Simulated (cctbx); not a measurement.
# Cu2H3IO3 across an absorption edge

Space group R-3m (no. 166), a = 7.3350 Å, b = 7.3350 Å, c = 14.8280 Å, α = 90.00°, β = 90.00°, γ = 120.00°.

```
atom  mult.       x       y       z  Ueq (Å²)
  I1      6     1/3     2/3  0.4721    0.0086
 Cu1      9     1/2     1/2       0    0.0110
 Cu2      3     1/3     2/3     1/6    0.0093
  O1     18  0.0830  0.5415  0.2732    0.0181
  H1     18  0.5241  0.4759  0.2157    0.0320
```

This is a model crystal, built by substitution and not relaxed, with assumed displacement parameters.

Calculated with cctbx: free-atom f′ and f″ from the Sasaki tables, no fine structure; amplitudes in electrons.

```
E (eV)  F 0 3 3  F 0 2 4  F 1 1 0  F 2 0 2
  8379    366.6    346.3    256.9     33.5
  8729    362.2    336.8    257.1     40.6
  8859    358.1    328.3    257.2     48.0
  8919    354.3    320.2    257.2     55.4
  8949    350.2    311.9    257.2     63.3
  8964    346.2    303.5    257.2     71.3
  8971    342.6    296.0    257.2     78.6
  8975    338.7    288.0    257.2     86.4
  8983    339.7    289.4    257.2     89.1
  8987    344.3    298.9    257.2     79.6
  8994    348.3    307.1    257.2     71.5
  9009    352.6    316.1    257.2     62.6
  9039    357.0    325.1    257.2     53.9
  9129    362.7    336.8    257.2     42.7
  9379    368.9    349.8    257.2     30.5
```

**Question.** Which edge is crossed, and why do the reflections move as they do?

The K edge of Cu. The edge is at 8979 eV. f′ of Cu falls from -4.0 e at 8859 eV to -7.5 e at 4 eV below it, and f″ steps from 0.48 to 3.90 e across it. Over that approach |F| changes by -5 % (0 3 3), -12 % (0 2 4), +0 % (1 1 0) and +80 % (2 0 2): a reflection falls where Cu scatters in phase with the total and rises where it scatters against it; it hardly moves where the Cu term is small or cancels by symmetry. Above the edge the larger f″ enters the imaginary part, where it can add to or cancel the other atoms' f″. The structure is centrosymmetric, so Friedel mates stay equal.

Run time: 0.31 s on 1 thread of Arm Neoverse N1, shared host (cctbx, resonant scattering, Cu2H3IO3).

[Logs are printed without paths, hosts, clocks, repeated set-up lines and the standing remarks that a program may print on its own settings, such as how far it seeks lower states.]
